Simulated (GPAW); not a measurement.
# Work function of 1T-CdCl2 monolayer at several levels, part 2 of 2

Aim: the work function of both faces of 1T-CdCl2 monolayer, and its spread over functionals and bases. Where a layer proves gapped, the work function hangs on where the smearing puts the Fermi level, and the band edges take its place.

GPAW 26.7.0; GPAW, PAW setups; layer in a repeated cell with vacuum, relaxation of atoms and in-plane cell (the session's first sound run).

So far, upper work function (eV): step 3 (plane waves, PBE) 5.79; step 5 (revPBE) 5.70; step 6 (LDA) 6.04; step 7 (GPAW, PAW setups) 6.10; step 8 (RPBE) 5.70.

### Step 9. Real-space grid: mode = "fd"

Level of this step: GPAW, PAW setups; slab in vacuum (GPAW).

A real-space grid is a second complete basis, so it checks the plane-wave result.

run.py

```python
import json
import numpy as np
from ase import Atoms
from gpaw import GPAW

slab = Atoms(
    ['Cl', 'Cd', 'Cl'],
    positions=[
        [1.94569, 1.12334, 7.00000],
        [-0.00000, 0.00000, 8.44155],
        [-0.00000, 2.24669, 9.88309]],
    cell=[[3.89137, 0.0, 0.0], [-1.94569, 3.37003, 0.0], [0.0, 0.0, 16.8831]],
    pbc=[True, True, False])

slab.calc = GPAW(mode='fd', h=0.18, xc='PBE', kpts={'size': (9, 9, 1), 'gamma': True},
                 occupations={'name': 'fermi-dirac', 'width': 0.05}, nbands='160%',
                 convergence={'density': 1e-05}, maxiter=200,
                 poissonsolver={'dipolelayer': 'xy'},
                 symmetry={'tolerance': 1e-3}, txt='slab.txt')
result = {}
energy = slab.get_potential_energy()
fermi = slab.calc.get_fermi_level()
v = slab.calc.get_electrostatic_potential().mean((0, 1)) - fermi
n = slab.calc.get_pseudo_density().mean((0, 1))
L = slab.cell[2, 2]
z = np.arange(len(v)) * L / len(v)
low, high = slab.positions[:, 2].min(), slab.positions[:, 2].max()
below, above = np.interp([low - 4.8, high + 4.8], z, v)
slopes = [np.interp(x, z, np.gradient(v, z)) for x in (low - 4.8, high + 4.8)]
eps = np.array([[slab.calc.get_eigenvalues(k, s) for k in range(len(slab.calc.get_ibz_k_points()))]
                for s in range(slab.calc.get_number_of_spins())]) - fermi
top, bottom = eps[eps < 0].max(), eps[eps > 0].min()
dipole = slab.get_dipole_moment()[2]
print(f'energy {energy:.4f} eV, Fermi level {fermi:.4f} eV, dipole {dipole:.5f} e A')
print(f'potential 4.8 A off the faces, from the Fermi level: lower {below:.4f} eV, upper {above:.4f} eV')
print(f'slope of the potential there: lower {slopes[0]:.5f}, upper {slopes[1]:.5f} eV/A')
print(f'nearest levels on the mesh: {top:.4f} and {bottom:.4f} eV')
print('magnetic moment', round(slab.get_magnetic_moment(), 3))
result.update(energy=energy, fermi=fermi, dipole=dipole, below=below, above=above, slopes=slopes, edges=[top, bottom],
              z=z.tolist(), v=v.tolist(), n=n.tolist(), positions=slab.positions.tolist(),
              forces=slab.get_forces(apply_constraint=False).tolist(), moments=slab.get_magnetic_moments().tolist())
json.dump(result, open('result.json', 'w'))
```

Command:

```sh
> OMP_NUM_THREADS=1 OPENBLAS_NUM_THREADS=1 python run.py
```

The log of the run:

```text
energy -7.8425 eV, Fermi level -5.5897 eV, dipole -0.00014 e A
potential 4.8 A off the faces, from the Fermi level: lower 5.5892 eV, upper 5.5902 eV
slope of the potential there: lower -0.00001, upper 0.00001 eV/A
nearest levels on the mesh: -2.4330 and 1.4691 eV
magnetic moment 0.0
```

Run time: 53 s. Hardware: 1 thread of Arm Neoverse V2, shared host; peak memory 0.42 GiB.

This step gave:

| Item | Value |
| --- | --- |
| dipole along the normal | -1.37e-4 e·Å |
| levels nearest the Fermi level on the mesh | -2.433, 1.469 eV from the Fermi level |
| upper work function | 5.590 eV |
| lower work function | 5.589 eV |
| upper ionisation energy | 8.023 eV |

The electrostatic potential energy of an electron (without an applied field's), less the Fermi level, planar mean by z:

z (Å), electrostatic potential energy of an electron (without an applied field's), less the Fermi level, planar mean (eV) and a bar from the least value:
```
      0.0        5.6 ##############################
      0.5        5.6 ##############################
      1.0        5.6 ##############################
      1.5        5.6 ##############################
      2.0        5.6 ##############################
      2.5        5.6 ##############################
      3.0        5.6 ##############################
      3.5        5.6 ##############################
      4.0        5.6 ##############################
      4.5        5.6 ##############################
      5.0        5.5 ##############################
      5.5        5.4 ##############################
      6.0        4.4 ############################
      6.5       -0.8 ###################
      7.0      -11.3 
      7.5       -4.0 #############
      8.0       -6.2 #########
      8.5      -11.5 
      9.0       -4.5 ############
      9.5       -5.6 ##########
     10.0      -10.1 ##
     10.5        1.2 ######################
     11.0        4.8 #############################
     11.5        5.4 ##############################
     12.0        5.6 ##############################
     12.5        5.6 ##############################
     13.0        5.6 ##############################
     13.5        5.6 ##############################
     14.0        5.6 ##############################
     14.5        5.6 ##############################
     15.0        5.6 ##############################
     15.5        5.6 ##############################
     16.0        5.6 ##############################
     16.5        5.6 ##############################
```

The highest filled level lies 2.43 eV under the Fermi level, so the ionisation energy from the upper face is 5.590 + 2.43 = 8.023 eV, against 8.023 eV in the base run.

### Step 10. Atomic orbitals: mode = "lcao"

Atom-centred orbitals end a few angstrom from the surface, which tests how much the density's tail matters.

run.py, as its differences from that of step 9:

```diff
@@ -14,4 +14,4 @@
 
-slab.calc = GPAW(mode='fd', h=0.18, xc='PBE', kpts={'size': (9, 9, 1), 'gamma': True},
-                 occupations={'name': 'fermi-dirac', 'width': 0.05}, nbands='160%',
+slab.calc = GPAW(mode='lcao', basis='dzp', h=0.18, xc='PBE', kpts={'size': (9, 9, 1), 'gamma': True},
+                 occupations={'name': 'fermi-dirac', 'width': 0.05}, nbands='120%',
                  convergence={'density': 1e-05}, maxiter=200,
```

The log of the run:

```text
energy -6.8743 eV, Fermi level -4.9710 eV, dipole -0.00014 e A
potential 4.8 A off the faces, from the Fermi level: lower 4.9705 eV, upper 4.9715 eV
slope of the potential there: lower 0.00000, upper 0.00000 eV/A
nearest levels on the mesh: -3.0977 and 0.9606 eV
magnetic moment 0.0
```

It took 18 s on 1 thread; peak memory 0.25 GiB.

This step gave:

- levels nearest the Fermi level on the mesh: -3.098, 0.9606 eV from the Fermi level
- upper work function: 4.972 eV
- lower work function: 4.971 eV
- upper ionisation energy: 8.069 eV

The electrostatic potential energy of an electron (without an applied field's), less the Fermi level, planar mean by z:

```tsv
z (Å)	electrostatic potential energy of an electron (without an applied field's), less the Fermi level, planar mean (eV)
0.0	4.97
0.5	4.97
1.0	4.97
1.5	4.97
2.0	4.97
2.5	4.97
3.0	4.97
3.5	4.97
4.0	4.97
4.5	4.97
5.0	4.95
5.5	4.79
6.0	3.78
6.5	-1.40
7.0	-12.0
7.5	-4.78
8.0	-7.03
8.5	-12.3
9.0	-5.34
9.5	-6.43
10.0	-10.8
10.5	0.556
11.0	4.20
11.5	4.86
12.0	4.96
12.5	4.97
13.0	4.97
13.5	4.97
14.0	4.97
14.5	4.97
15.0	4.97
15.5	4.97
16.0	4.97
16.5	4.97
```

The highest filled level lies 3.10 eV under the Fermi level, so the ionisation energy from the upper face is 4.972 + 3.10 = 8.069 eV, against 8.023 eV in the base run.

### Step 11. The ladder

Times are for 1 thread of Arm Neoverse V2, shared host. The runs compared:

```tsv
no.	run	upper ionisation energy (eV)	time	memory (GiB)
1	pw	8.023	14 s	0.18
2	optPBE vdW	8.250	21 s	0.32
3	revPBE	7.951	15 s	0.18
4	LDA	8.193	14 s	0.18
5	vdW DF2	8.426	22 s	0.32
6	RPBE	7.963	15 s	0.18
7	fd	8.023	53 s	0.42
8	lcao	8.069	18 s	0.25
```

### Step 12. Side by side

Results and costs are gathered.

This step: comparison of work functions, dipole and cost (GPAW 26.7.0).

Ladder, by row:

```tsv
step	code	work function, upper (eV)	work function, lower (eV)	dipole (e Å)	wall time (s)	peak memory (GiB)	threads
pw	GPAW	5.791	5.79	-1.57e-4	14.48	0.18	1
optPBE-vdW	GPAW	5.928	5.927	-1.57e-4	21.29	0.32	1
revPBE	GPAW	5.696	5.695	-1.57e-4	15.26	0.18	1
LDA	GPAW	6.035	6.034	-1.56e-4	13.91	0.18	1
vdW-DF2	GPAW	6.097	6.096	-1.57e-4	21.93	0.32	1
RPBE	GPAW	5.704	5.703	-1.57e-4	15.26	0.18	1
fd	GPAW	5.59	5.589	-1.37e-4	53.11	0.42	1
lcao	GPAW	4.972	4.971	-1.37e-4	18.11	0.25	1
```

### Step 13. A changed run

One more run, with changed settings.

This step: GPAW, PAW setups; slab in vacuum (GPAW 26.7.0).

run.py, as its differences from that of step 10:

```diff
@@ -14,5 +14,5 @@
 
-slab.calc = GPAW(mode='lcao', basis='dzp', h=0.18, xc='PBE', kpts={'size': (9, 9, 1), 'gamma': True},
-                 occupations={'name': 'fermi-dirac', 'width': 0.05}, nbands='120%',
-                 convergence={'density': 1e-05}, maxiter=200,
+slab.calc = GPAW(mode='fd', h=0.4, xc='PBE', kpts={'size': (9, 9, 1), 'gamma': True},
+                 occupations={'name': 'fermi-dirac', 'width': 0.05}, nbands='160%',
+                 convergence={'density': 1e-05}, maxiter=75,
                  poissonsolver={'dipolelayer': 'xy'},
```

The log of the run:

```text
energy -8.4160 eV, Fermi level -5.4100 eV, dipole -0.00014 e A
potential 4.8 A off the faces, from the Fermi level: lower 5.4095 eV, upper 5.4105 eV
slope of the potential there: lower -0.00002, upper 0.00002 eV/A
nearest levels on the mesh: -2.5945 and 1.4987 eV
magnetic moment 0.0
```

Elapsed: 7.5 s, on 1 thread; peak memory 0.13 GiB.

The run finished. A setting was moved off its sound value on purpose, so it serves as a test and not as the result.

The fault put into the input: a grid far too coarse (mode = "fd" and h = 0.4).

The two runs compared:

```tsv
quantity	this run	sound run	difference
upper work function (eV)	5.4105	5.7915	-0.381
lower work function (eV)	5.4095	5.7904	-0.381
upper ionisation energy (eV)	8.0050	8.0233	-0.0183
```

One result that differs is the lower work function, 5.41 eV against 5.79 eV.

### Step 14. What came out

```
work function, both faces (Fermi level placed in the gap by the smearing)        : 5.79 eV
ionisation energy from the upper face (highest filled level on the mesh)         : 8.02 eV
electron affinity from the upper face (lowest empty Kohn-Sham level on the mesh) : 4.12 eV
dipole along the normal                                                          : -1.6e-4 e Å, near the numerical noise
```

In words: With plane waves and PBE the ionisation energy from the upper face is 8.02 eV and the Kohn-Sham electron affinity 4.12 eV. The levels nearest the Fermi level on the mesh lie 3.90 eV apart, so the slab is gapped there: the smearing puts the Fermi level inside the gap, and from either face the ionisation energy is the work function plus 2.2 eV. Both are Kohn-Sham levels on the mesh, and semilocal gaps are too small, so the affinity tends to come out too large and the ionisation energy too small. Work functions of a gapped slab move with the place of the Fermi level in the gap; over the runs without a planted fault the highest filled level on the mesh lies 7.95 (revPBE) to 8.43 eV (vdW-DF2) under the upper vacuum level. The layer's cell and atoms come from the relaxation; spin-orbit coupling and temperature are left out.

[Logs are printed without paths, hosts, clocks, repeated set-up lines and the standing remarks that a program may print on its own settings, such as how far it seeks lower states.]

[Hosts, paths, dates, database ids (printed as entryN), source tags and the programs' standing remarks are cut or masked in the printed files.]
